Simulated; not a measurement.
# Simulated STM of Ag(100)-(2x1)-Fe surface alloy, part 4 of 5

What would an STM show on Ag(100)-(2x1)-Fe surface alloy at several biases?

Plane-wave DFT, PBE, built-in PAW (the session's first sound run).

So far, work function, upper face (eV): step 2 (relaxation, PBE) 4.20; step 3 (images and spectra, PBE) 4.20; step 4 (another functional: hamiltonian.xc = "lda") 4.57.

**5. Another functional: hamiltonian.xc = "r2scan"**

This step: plane-wave DFT, r2SCAN, built-in PAW; Tersoff-Hamann images, but for the change named below.

The geometry is kept and the functional is r2SCAN; other changes against the main runs: but for the change named below files and cutoff 420 → 500.

The input, input.yaml:

```yaml
crystal:
  lattice:
    - [5.7841334701, 0.0, 0.0]
    - [0.0, 2.8920667351, 0.0]
    - [0.0, 0.0, 23.435]
  atoms:
    - { symbol: Ag, position: [0.25, 0.5, 0.3627053552] }
    - { symbol: Ag, position: [0.75, 0.5, 0.3627053552] }
    - { symbol: Ag, position: [0.0, 0.0, 0.4499679966] }
    - { symbol: Ag, position: [0.5, 0.0, 0.4499679966] }
    - { symbol: Ag, position: [0.2495232874, 0.5, 0.5406222097] }
    - { symbol: Ag, position: [0.7504767126, 0.5, 0.5406222097] }
    - { symbol: Ag, position: [0.0, 0.0, 0.6292300709] }
    - { symbol: Fe, position: [0.5, 0.0, 0.6186395851], spin: 3.0 }
magnetization:
  spin_polarized: true
kpoints:
  mp_grid: { grid: [10, 20, 1] }
hamiltonian:
  xc: r2scan
scf:
  occupations: { method: fermi_dirac, width: 0.05 }
  convergence: { dr2_threshold: 1.0e-09 }
  n_extra_bands: 18
efield:
  axis: 3
  dipole_correction: true
  ramp_position: 0.97
  ramp_width: 0.06
output:
  band_densities: [{ e_range: [-1.0, 0] }, { e_range: [0, 1.0] }]
  write_potential: true
  write_density: true
  volumetric_format: npy
```

Started as:

```console
dft run input.yaml --threads 4 --pin off --max-ram 12288MiB --backend cpu --events-out ev --progress --plain --runs-dir out
```

Numbers of over 12 decimals in the logs are rounded to 6 here.

Output:

```text
[...]
Crystal: 8 atoms, lattice volume = 392.023 Å³
Basis set: ecut = 500 eV, 9955 PW (Γ), exchange–correlation on 180×96×720 points (64 copies of the dense FFT grid, shifted against one another)
Bands: 93, of which v1, the nominal top of the filled ones, is band 75 counted from 1 (74 counted from 0)
Symmetry: 4 space group operations
k-points: 66 of 200
[...]
Starting moments: Σ|m| = 3 μB on 1 of 8 sites
[...]
SCF iter   1: F=—  HF=-57709.896776 eV  |F-HF|=—  |Δ(HF+E_count)|=         —  Δρ=2.15e-2 (↑2.15e-2 ↓1.72e-2)  dr2=8.52e0  dr2_τ=3.32e-2  dr2_m=2.58e-1  M=3.055 μB ∫|m|=3.337 μB  β_m=1.00  ethr=3.10e-3  p=0.000 e·Å  D=6.71e-8 V/Å  ΔV_dip=-0.00 eV  dr2_dipole=8.06e-1  V_vac-E_F(+/−)=4.91/4.91 eV  ⟨swp⟩=7.2  Hψ=50713  notcnv=0  defer=390
[...]
SCF iter  25: F=-57709.864410 eV  HF=-57709.864410 eV  |F-HF|=4.15e-10  |Δ(HF+E_count)|=  1.53e-10  Δρ=5.18e-8 (↑2.29e-8 ↓5.18e-8)  dr2=1.64e-10  dr2_τ=1.66e-13  dr2_m=2.52e-12  M=3.276 μB ∫|m|=3.590 μB  ethr=1.00e-12  p=0.003 e·Å  D=1.47e-3 V/Å  ΔV_dip=-0.03 eV  dr2_dipole=3.75e-11  V_vac-E_F(+/−)=4.14/4.18 eV  ⟨swp⟩=5.7  Hψ=25512  notcnv=0
SCF 1 converged in 25 iterations: F = -57709.864410 eV  dr2 = 1.64e-10
[...]
Symmetry: 2 space group operations
k-points: 66 of 200 (time reversal used)
[...]
SCF iter   9: F=-57709.864410 eV  HF=-57709.864410 eV  |F-HF|=1.24e-10  |Δ(HF+E_count)|=  8.00e-11  Δρ=1.58e-7 (↑2.05e-8 ↓1.58e-7)  dr2=1.84e-10  dr2_τ=7.04e-13  dr2_m=2.46e-11  M=3.276 μB ∫|m|=3.590 μB  ethr=1.00e-12  p=0.003 e·Å  D=1.47e-3 V/Å  ΔV_dip=-0.03 eV  dr2_dipole=1.46e-11  V_vac-E_F(+/−)=4.14/4.18 eV  ⟨swp⟩=1.0  Hψ=24510  notcnv=0
SCF 2 converged in 9 iterations: F = -57709.864410 eV  dr2 = 1.84e-10
WARN: the run takes no state from an SCF along what the orbitals of the run's state read of its open shells (or to have them read: on a GPU, or by another smearing), with 2 of the crystal's symmetry operations given up: the memory left no room for the minimisation of its SCF, so that no field was tried
k-points: 102 of 200
[...]
SCF iter   9: F=-57709.864410 eV  HF=-57709.864410 eV  |F-HF|=5.82e-11  |Δ(HF+E_count)|=  7.28e-11  Δρ=1.58e-7 (↑2.05e-8 ↓1.58e-7)  dr2=1.84e-10  dr2_τ=7.04e-13  dr2_m=2.46e-11  M=3.276 μB ∫|m|=3.590 μB  ethr=1.00e-12  p=0.003 e·Å  D=1.47e-3 V/Å  ΔV_dip=-0.03 eV  dr2_dipole=1.46e-11  V_vac-E_F(+/−)=4.14/4.18 eV  ⟨swp⟩=1.0  Hψ=37824  notcnv=0
SCF 3 converged in 9 iterations: F = -57709.864410 eV  dr2 = 1.84e-10
[...]
this state was not tested for a lower state beside it, because the mixer in use, unlike msr1, does not test its closes by its own steps (another_mixer; see scf.mixing.algorithm and scf.lower_state_search)
SCF converged after 25 iterations
[...]
Magnetization: 3.2760 μB (76.1380 up, 72.8620 down)
Absolute magnetization: 3.5937 μB (∫|ρ↑−ρ↓|, with the PAW one-centre terms)
[...]
Per-site moments (μB) at R_I (Å): [(0.00122619, 1.192978), (0.00122619, 1.192978), (-6.629973711830559e-5, 1.192978), (-0.000590046, 1.192978), (0.00589803, 1.132147), (0.00589803, 1.132147), (-0.00666169, 1.192978), (3.193733, 1.132147)]
Free energy (F): -57709.864410 eV
[...]
Internal energy: -57709.834452 eV  (E = F + TS)
E sigma→0 (E₀):  -57709.849431 eV
Entropy (-TS):   -0.029958 eV (-3.745 meV/atom)
Fermi energy:    3.135756 eV
Dipole field:    D = 0.001461 V/Å  (p = 0.003165 e·Å, saw-weighted, corrected)
Work function:   Φ+ = 4.1436 eV   Φ− = 4.1778 eV
[...]
--- Band table (eV; the first three rows and the last of 132) ---
  k-point 0 ↑: bands = [... 71 lower, 0.1745, 0.2468, 0.3540, 0.7482, 2.5024, 2.6640, 2.8776, 3.0048, ... 14 higher]
  k-point 1 ↑: bands = [... 71 lower, 0.1258, 0.2316, 0.4634, 0.7548, 2.5749, 2.7224, 2.9475, 3.1078, ... 14 higher]
  k-point 2 ↑: bands = [... 71 lower, 0.0677, 0.1964, 0.6995, 0.7724, 2.7703, 2.8837, 3.1479, 3.3978, ... 14 higher]
  k-point 65 ↓: bands = [... 71 lower, 4.0795, 4.0905, 4.3988, 4.4059, 4.8732, 4.9731, 5.1501, 5.4877, ... 14 higher]
--- Band densities, each state counted as filled ---
  window                                       electrons  max residual (eV)  cut levels
  e_range: [-1, 0]                   1.065000 + 2.535000             4.1e-6           0
  e_range: [0, 1]                    1.280000 + 2.095000             4.6e-4           0
```

Wall time 34 min (4 threads of Arm Neoverse V1, shared host); peak memory 6.3 GiB.

Numbers from this step:

* energy at zero smearing: -57709.8494 eV
* total moment: 3.276 μB
* site moments: 0.001226, 0.001226, -6.63e-5, -5.90e-4, 0.005898, 0.005898, -0.006662, 3.194 μB
* work function, upper face: 4.144 eV
* work function, lower face: 4.178 eV
* dipole along the normal: 0.003165 e·Å
* decay constant at -1 V: 1.166 Å⁻¹
* decay constant at +1 V: 1.027 Å⁻¹
* step between the vacuum levels: -0.03424 eV

Tip height over the top atom over a1 and a2. Constant current at the density 7.770e-04 e/Å^3, sample bias -1 V.

Ten even steps from '_' (2.33 Å) to '@' (2.63 Å):
```
@@@@@@%%%%##**++==----::::--==++****##%%@@@@@@
@@@@@@%%%%##**++==--::::::--==++****##%%@@@@@@
@@@@@@%%####**++==--::::::--==++++**##%%%%@@@@
@@@@%%%%##****++==--::::::::--==++**##%%%%@@@@
@@@@%%%%##**++==--::::....::--==++****##%%%%@@
%%%%%%####**++==--::......::--====++**##%%%%%%
%%%%%%##**++++==--::........::--==++**####%%%%
%%%%####**++==--::....____..::--==++++**##%%%%
%%####****++==--::..______..::::--==++**####%%
######**++++==--::..________..::--==++**######
######**++==----::..________..::--==++****####
######**++==--::::..________..::--==++****####
######**++==----::..________..::--==++****####
######**++++==--::..________..::--==++**######
%%####****++==--::..______..::::--==++**####%%
%%%%####**++==--::....____..::--==++++**##%%%%
%%%%%%##**++++==--::........::--==++**####%%%%
%%%%%%####**++==--::......::--====++**##%%%%%%
@@@@%%%%##**++==--::::....::--==++****##%%%%@@
@@@@%%%%##****++==--::::::::--==++**##%%%%@@@@
@@@@@@%%####**++==--::::::--==++++**##%%%%@@@@
@@@@@@%%%%##**++==--::::::--==++****##%%@@@@@@
@@@@@@%%%%##**++==----::::--==++****##%%@@@@@@
@@@@@@%%%%##**++==----::::--==++**####%%@@@@@@
```
Columns: a1 from 0 to 0.978; rows upwards: a2 from 0 to 0.958.

Tip height over the top atom over a1 and a2. Constant current at the density 7.293e-04 e/Å^3, sample bias -1 V, tip polarisation 0.4 along the up spin.

Ten even steps from '0' (2.40 Å) to '9' (2.60 Å):
```
99987655433233445667899
99887654433223345567899
99876654332223344567899
99876544332222334567889
88876543322112234456788
88765443221111233456778
77765432211111123345677
77654332110001122345677
76654321100000112345567
66654321100000012234566
66554321000000011234566
66554321000000011234566
66554321000000011234566
66654321100000012234566
76654321100000112345567
77654332110001122345677
77765432211111123345677
88765443221111233456778
88876543322112234456788
99876544332222334567889
99876654332223344567899
99887654433223345567899
99987655433233445667899
99987655433333445667899
```
Columns: a1 from 0 to 0.978; rows upwards: a2 from 0 to 0.958.

Tip height over the top atom over a1 and a2. Constant current at the density 1.570e-03 e/Å^3, sample bias +1 V.

Ten even steps from '_' (2.460 Å) to '@' (2.532 Å):
```
@@@@%%##**++++****##########****++++**##%%@@@@
@@@@%%##**++++****##########****++++++**##%%@@
%%%%##**++++++++**####%%%%##****++++++**##%%%%
####**++++==++++**####%%%%##****++==++++**####
****++++======++**##%%%%%%##**++++======++****
++++====----==++**##%%%%%%##**++==------==++++
====--::::::--==**##%%%%%%%%**++==--::::----==
--::::....::--==**##%%@@%%%%**++--::::..::::::
............::==**##%%@@@@%%**++--::..........
..________..::==**##%%@@@@%%**++--..________..
__________..::==++##%%@@@@%%**++--..__________
____________::==++##%%@@@@%%**++--..__________
__________..::==++##%%@@@@%%**++--..__________
..________..::==**##%%@@@@%%**++--..________..
............::==**##%%@@@@%%**++--::..........
--::::....::--==**##%%@@%%%%**++--::::..::::::
====--::::::--==**##%%%%%%%%**++==--::::----==
++++====----==++**##%%%%%%##**++==------==++++
****++++======++**##%%%%%%##**++++======++****
####**++++==++++**####%%%%##****++==++++**####
%%%%##**++++++++**####%%%%##****++++++**##%%%%
@@@@%%##**++++****##########****++++++**##%%@@
@@@@%%##**++++****##########****++++**##%%@@@@
@@@@%%##****++****##########******++**##%%@@@@
```
Columns: a1 from 0 to 0.978; rows upwards: a2 from 0 to 0.958.

Tip height over the top atom over a1 and a2. Constant current at the density 1.567e-03 e/Å^3, sample bias +1 V, tip polarisation 0.4 along the up spin.

Ten even steps from '_' (2.459 Å) to '@' (2.552 Å):
```
@@@@%%##++========++********++======++**##@@@@
@@@@%%**++========++******++++========**##%%@@
@@%%##**++==----==++******++++==----==++**%%%%
%%##**++==------==++******++====------++**##%%
####**==----::--==++++****++==----::--==++**##
****++==--::::----==++**++++==--::::::--==++**
++++==--::....::--==++++++++==--::..::::--==++
====--::......::--==++++++==--::......::----==
----::....__....--==++++++==--::..____..::----
--::::..______..::==++++++==--::..______..::--
::::..________..::==++++++==--::________..::::
::::..________..::==++++++==--::________..::::
::::..________..::==++++++==--::________..::::
--::::..______..::==++++++==--::..______..::--
----::....__....--==++++++==--::..____..::----
====--::......::--==++++++==--::......::----==
++++==--::....::--==++++++++==--::..::::--==++
****++==--::::----==++**++++==--::::::--==++**
####**==----::--==++++****++==----::--==++**##
%%##**++==------==++******++====------++**##%%
@@%%##**++==----==++******++++==----==++**%%%%
@@@@%%**++========++******++++========**##%%@@
@@@@%%##++========++********++======++**##@@@@
@@@@%%##++========++********++======++**##@@@@
```
Columns: a1 from 0 to 0.978; rows upwards: a2 from 0 to 0.958.

Site moment by atom:

```
atom  site moment (μB)
 Ag1              0.00
 Ag2              0.00
 Ag3              0.00
 Ag4              0.00
 Ag5              0.01
 Ag6              0.01
 Ag7             -0.01
 Fe8              3.19
```

The work function comes to 4.14 eV, -0.06 eV from the first level.

**6. A changed input**

This step: plane-wave DFT, PBE, built-in PAW; Tersoff-Hamann images.

A run with a changed input: it repeats the earlier run that gave the images with kpoints.mp_grid.grid from [10, 20, 1] to [3, 5, 1]; its output block differs too.

Changes to input.yaml since step 5:

```diff
@@ -17,5 +17,5 @@
 kpoints:
-  mp_grid: { grid: [10, 20, 1] }
+  mp_grid: { grid: [3, 5, 1] }
 hamiltonian:
-  xc: r2scan
+  xc: pbe
 scf:
```

Output:

```text
[...]
Crystal: 8 atoms, lattice volume = 392.023 Å³
Basis set: ecut = 420 eV, 7657 PW (Γ)
Bands: 93, of which v1, the nominal top of the filled ones, is band 75 counted from 1 (74 counted from 0)
Symmetry: 4 space group operations
k-points: 6 of 15
[...]
Starting moments: Σ|m| = 3 μB on 1 of 8 sites
[...]
SCF iter   1: F=—  HF=-57612.111176 eV  |F-HF|=—  |Δ(HF+E_count)|=         —  Δρ=2.23e-2 (↑2.23e-2 ↓2.11e-2)  dr2=1.12e1  dr2_m=1.21e-1  M=3.042 μB ∫|m|=3.222 μB  β_m=1.00  ethr=3.10e-3  p=0.000 e·Å  D=7.54e-7 V/Å  ΔV_dip=-0.00 eV  dr2_dipole=8.27e-1  V_vac-E_F(+/−)=4.90/4.90 eV  ⟨swp⟩=7.0  Hψ=4505  notcnv=0  defer=40
[...]
SCF iter  19: F=-57611.081202 eV  HF=-57611.081202 eV  |F-HF|=1.89e-10  |Δ(HF+E_count)|=  7.28e-11  Δρ=1.36e-7 (↑6.15e-8 ↓1.36e-7)  dr2=7.09e-11  dr2_m=2.20e-11  M=3.113 μB ∫|m|=3.450 μB  ethr=1.00e-12  p=0.001 e·Å  D=4.21e-4 V/Å  ΔV_dip=-0.01 eV  dr2_dipole=3.70e-12  V_vac-E_F(+/−)=4.22/4.23 eV  ⟨swp⟩=12.7  Hψ=4760  notcnv=0
SCF 1 converged in 19 iterations: F = -57611.081202 eV  dr2 = 7.09e-11
[...]
Symmetry: 2 space group operations
k-points: 6 of 15 (time reversal used)
[...]
SCF iter   9: F=-57611.084509 eV  HF=-57611.084509 eV  |F-HF|=9.46e-11  |Δ(HF+E_count)|=  8.73e-11  Δρ=3.56e-8 (↑3.56e-8 ↓2.20e-8)  dr2=7.19e-11  dr2_m=1.12e-12  M=3.106 μB ∫|m|=3.436 μB  ethr=1.00e-12  p=0.001 e·Å  D=6.14e-4 V/Å  ΔV_dip=-0.01 eV  dr2_dipole=2.78e-11  V_vac-E_F(+/−)=4.22/4.24 eV  ⟨swp⟩=1.0  Hψ=2338  notcnv=0
SCF 2 converged in 9 iterations: F = -57611.084509 eV  dr2 = 7.19e-11
[...]
SCF iter   1: F=—  HF=-57611.084509 eV  |F-HF|=—  |Δ(HF+E_count)|=         —  Δρ=3.38e-8 (↑3.38e-8 ↓2.38e-8)  dr2=7.11e-11  dr2_m=9.66e-13  M=3.106 μB ∫|m|=3.436 μB  β_m=1.20  ethr=1.00e-12  p=0.001 e·Å  D=6.14e-4 V/Å  ΔV_dip=-0.01 eV  dr2_dipole=2.69e-11  V_vac-E_F(+/−)=4.22/4.24 eV  ⟨swp⟩=1.7  Hψ=4184  notcnv=0
[...]
spin=Collinear: Resta preconditioning applied to the charge; magnetization (m = ρ↑ − ρ↓) channel mixes plain (no charge-response kernel on spin).
SCF iter   2: F=-57611.084509 eV  HF=-57611.084509 eV  |F-HF|=9.46e-11  |Δ(HF+E_count)|=  3.64e-11  Δρ=6.57e-8 (↑1.67e-8 ↓6.57e-8)  dr2=1.06e-10  dr2_m=2.85e-12  M=3.106 μB ∫|m|=3.436 μB  ethr=1.00e-12  p=0.001 e·Å  D=6.14e-4 V/Å  ΔV_dip=-0.01 eV  dr2_dipole=4.21e-11  V_vac-E_F(+/−)=4.22/4.24 eV  ⟨swp⟩=5.5  Hψ=2139  notcnv=0
SCF 3 converged in 2 iterations: F = -57611.084509 eV  dr2 = 1.06e-10
[...]
SCF iter   3: F=—  HF=-57611.085095 eV  |F-HF|=—  |Δ(HF+E_count)|=   1.00e-4  Δρ=7.62e-4 (↑1.55e-4 ↓7.62e-4)  dr2=2.91e-2  dr2_m=4.47e-4  M=3.116 μB ∫|m|=3.462 μB  ethr=6.71e-7  p=-0.006 e·Å  D=-2.63e-3 V/Å  ΔV_dip=0.06 eV  dr2_dipole=1.30e-2  V_vac-E_F(+/−)=4.25/4.19 eV  ⟨swp⟩=1.0  Hψ=3125  notcnv=0
[...]
SCF converged after 2 iterations
Magnetization: 3.1059 μB (76.0529 up, 72.9471 down)
Absolute magnetization: 3.4396 μB (∫|ρ↑−ρ↓|, with the PAW one-centre terms)
[...]
Per-site moments (μB) at R_I (Å): [(-0.000954773, 1.192978), (-0.000954773, 1.192978), (-0.00586843, 1.192978), (-0.00305302, 1.192978), (0.00617263, 1.132147), (0.00617263, 1.132147), (0.00114202, 1.192978), (3.061532, 1.132147)]
Free energy (F): -57611.084509 eV
[...]
Internal energy: -57611.053602 eV  (E = F + TS)
E sigma→0 (E₀):  -57611.069055 eV
Entropy (-TS):   -0.030907 eV (-3.863 meV/atom)
Fermi energy:    3.093622 eV
Dipole field:    D = 0.000608 V/Å  (p = 0.001316 e·Å, saw-weighted, corrected)
Work function:   Φ+ = 4.2229 eV   Φ− = 4.2371 eV
[...]
--- Band table (eV; the first three rows and the last of 12) ---
  k-point 0 ↑: bands = [... 71 lower, 0.5412, 0.8301, 1.1364, 1.1562, 2.5791, 2.6465, 2.8818, 3.0466, ... 14 higher]
  k-point 1 ↑: bands = [... 71 lower, 0.7475, 0.8939, 1.0795, 1.4657, 3.4090, 3.4168, 3.8444, 4.3261, ... 14 higher]
  k-point 2 ↑: bands = [... 71 lower, 1.1158, 1.3184, 1.6116, 3.3352, 4.7834, 4.9634, 4.9698, 6.0509, ... 14 higher]
  k-point 5 ↓: bands = [... 71 lower, 3.0550, 3.4072, 3.6581, 3.9131, 4.3131, 4.5846, 5.6129, 6.2251, ... 14 higher]
--- Band densities, each state counted as filled ---
  window                                       electrons  max residual (eV)  cut levels
  e_range: [-1, 0]                   1.200000 + 2.666667             3.2e-6           0
  e_range: [0, 1]                    1.266667 + 3.266667             3.0e-6           0
```

Run time: 2.8 min. Hardware: 4 threads; peak memory 1.5 GiB; 11 min of CPU time.

```
                                                   quantity  this run  earlier run  difference
                             work function, upper face (eV)     4.223        4.204       0.019
                              dipole along the normal (e·Å)  0.001316     0.004020     -0.0027
                                          total moment (μB)     3.106        3.107     -0.0012
                               decay constant at -1 V (Å⁻¹)     1.102        1.130      -0.028
               corrugation at -1 V, setpoint from 2.5 Å (Å)    0.2892       0.3110      -0.022
corrugation at -1 V, setpoint from 2.5 Å, polarised tip (Å)    0.2114       0.2236      -0.012
                               decay constant at +1 V (Å⁻¹)    0.9985        1.003     -0.0040
               corrugation at +1 V, setpoint from 2.5 Å (Å)    0.2442       0.2039       0.040
```

What moves beyond 0.01 in its unit (for the dipole 0.5 % and 5e-5 e·Å, for corrugations under 0.1 Å a tenth of their size): dipole along the normal (-0.0027 e·Å), corrugation at +1 V, setpoint from 2.5 Å (+0.0404 Å), decay constant at -1 V (-0.0282 Å⁻¹), corrugation at -1 V, setpoint from 2.5 Å (-0.0219 Å) and work function, upper face (+0.0187 eV), among others.

The change shows in the results, which are not taken further.

(Part 4 of 5 ends here.)

[Logs are printed without paths, hosts, clocks, repeated set-up lines and the standing remarks that a program may print on its own settings, such as how far it seeks lower states.]

[Hosts, paths, dates, database ids (printed as entryN), source tags and the programs' standing remarks are cut or masked in the printed files.]
